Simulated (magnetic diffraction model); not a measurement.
## Which magnetic order? Ba4CoRe2S12

Space group R-3m (no. 166), a = 6.8150 Å, c = 32.8070 Å.

```csv
site,atom,x,y,z
6c,Re,2/3,1/3,0.7527
6c,Ba,1/3,2/3,0.7974
6c,Ba,1/3,2/3,0.9589
3a,Co,0,0,0
18h,S,0.8207,0.1793,0.7884
18h,S,0.8275,0.1725,0.9576
```

This is a made-up structure (elements placed in a structure type, unrelaxed), so the numbers test the method and describe no known phase.

Only Co is taken to order (form factors of Co2+); orders and moment sizes are assumed, and not adapted to the symmetry. Radiation: neutrons of λ = 2.0775 Å, 3° to 45°; isotropic B of 0.15 Å² (Re), 0.15 Å² (Ba), 0.22 Å² (Co) and 0.2 Å² (S). The intensities are simulated: I ∝ L Σ (|F_N|² + |F_M⊥|²) for unpolarised neutrons, with F_M = 2.695 fm/μB × Σ f(s) S exp(2πi Q·r) exp(−B s²) at Q = H ± k (one set where k and −k are equivalent), only the part normal to Q counting and L = 1/(sin²θ cos θ). For collinear order S is the moment m, which repeats by lattice and centring translations R with the sign exp(−2πi k·R). Form factors are spin-only for 3d ions and dipole or tabulated for f ions, scattering lengths are Sears's of 1992, and absorption is left out. A label names one of the reflections at its angle. The strongest nuclear line in the range is 100, and lines under 0.2 are left out.

Above the ordering temperature:

```tsv
2θ (°)	index	I
10.90	(0 0 3)	0.7
20.60	(1 0 1)	53.5
21.56	(0 1 2)	19.4
21.90	(0 0 6)	20.6
25.05	(1 0 4)	14.3
27.39	(0 1 5)	18.8
32.88	(1 0 7)	100.0
33.11	(0 0 9)	0.7
35.50	(1 1 0)	87.0
35.93	(0 1 8)	4.4
41.39	(0 2 1)	0.2
41.91	(2 0 2)	9.1
42.10	(1 1 6)	22.3
42.48	(1 0 10)	3.4
43.94	(0 2 4)	22.3
44.66	(0 0 12)	22.1
```

Below it (cell unchanged):

```
2θ (°)      I
 10.90   15.5
 20.60   59.4
 21.56   25.2
 21.90   23.9
 25.05   19.3
 27.39   23.2
 32.88  103.1
 33.11    1.9
 35.50   88.6
 35.93    7.0
 37.24    3.1
 41.39    1.3
 41.91   10.1
 42.10   24.9
 42.48    5.1
 43.94   23.3
 44.66   22.6
```

**Question.** Find the propagation vector, then choose among these models:
A. collinear moments along [100], 2.59 μB on Co
B. collinear moments along [101], 2.59 μB on Co
C. collinear moments along [120], 2.59 μB on Co

No line moves, and magnetic intensity falls on nuclear lines such as the one at 10.90°, so the magnetic cell equals the chemical primitive cell: k = 0.

Magnetic intensity, observed (below minus above) and for each model:

| 2θ (°) | index | observed | A | B | C |
| --- | --- | --- | --- | --- | --- |
| 10.90 | (0 0 3) | 14.8 | 14.8 | 0.6 | 14.8 |
| 20.60 | (1 0 1) | 5.9 | 5.9 | 10.9 | 5.9 |
| 21.56 | (0 1 2) | 5.8 | 5.8 | 9.1 | 5.8 |
| 21.90 | (0 0 6) | 3.3 | 3.3 | 0.1 | 3.3 |
| 32.88 | (1 0 7) | 3.1 | 3.1 | 1.6 | 3.1 |
| 35.50 | (1 1 0) | 1.6 | 1.6 | 3.1 | 1.6 |
| 35.93 | (0 1 8) | 2.6 | 2.6 | 1.1 | 2.6 |
| 37.24 | (1 1 3) | 3.1 | 3.1 | 5.0 | 3.1 |

Models A and C match alike on every line, so these data can't choose among them (such ties are often domains of one structure): a powder sees only the angle between collinear moments and the unique axis of a uniaxial spin configuration, and no direction at all where the configuration is cubic.

The structure used: k = (0 0 0), collinear moments along [120], 2.59 μB on Co.

[Logs are printed without paths, hosts, clocks, repeated set-up lines and the standing remarks that a program may print on its own settings, such as how far it seeks lower states.]
